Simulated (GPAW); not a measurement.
```
! title: Se K ELNES/XANES of zinc-blende (ZnSe)₁₋ₓ(CdSe)ₓ at x = 0.125 from DFT
! method: X-ray absorption from dipole matrix elements to empty bands, plane-wave PAW LDA (and 2 further levels or steps)
! program: GPAW 26.7.0
! settings of one run: absorber element Se, edge K, core hole XCH, cutoff 400 eV, 3×3×3 k-mesh, smearing width 0.04 eV, charge keyword -1 e, hole distance 8.083 Å, k mesh spectrum 4×4×4, empty bands 191, core width tabulated 2.33 eV
! cost: 6 runs, 13 min in all on 4 MPI ranks of Intel Xeon Gold 6455B (Sapphire Rapids), shared host (the runs of this entry)
! absorber and edge: Se K, atom 2 of the ground-state input (counted from 1)
! surroundings: 3 Zn at 2.44 Å and 1 Cd at 2.59 Å (distorted tetrahedral)
! highest intensity below 24 eV: 6.8 eV above the zero, height 1.53
CELL_PARAMETERS angstrom
0.00000 5.71575 5.71575
5.71575 0.00000 5.71575
5.71575 5.71575 0.00000
ATOMIC_POSITIONS crystal
Zn 0.00120 0.00044 0.99882
Se 0.10856 0.13101 0.13030
Zn 0.00035 0.99917 0.50038
Se 0.12566 0.12468 0.62425
Zn 0.00141 0.50073 0.99853
Se 0.12631 0.62568 0.12312
Zn 0.00083 0.49992 0.49822
Se 0.12567 0.62513 0.62409
Cd 0.50058 0.00015 0.99931
Se 0.63122 0.13079 0.13021
Zn 0.50014 0.00076 0.49993
Se 0.63073 0.13238 0.60741
Zn 0.50066 0.50010 0.99924
Se 0.63195 0.60825 0.13002
Zn 0.49996 0.50238 0.49951
Se 0.62534 0.62608 0.62437
```

[Logs are printed without paths, hosts, clocks, repeated set-up lines and the standing remarks that a program may print on its own settings, such as how far it seeks lower states.]

[Hosts, paths, dates, database ids (printed as entryN), source tags and the programs' standing remarks are cut or masked in the printed files.]

[Lists of maxima count a maximum above −3 eV only where it reaches 4 % of the highest in the window and stands out from its surroundings by 2 % of it (1.5 % where it reaches 55 %); shoulders and weaker maxima are passed over, and of the rest the first, up to two pre-edge ones and the few strongest are named.]
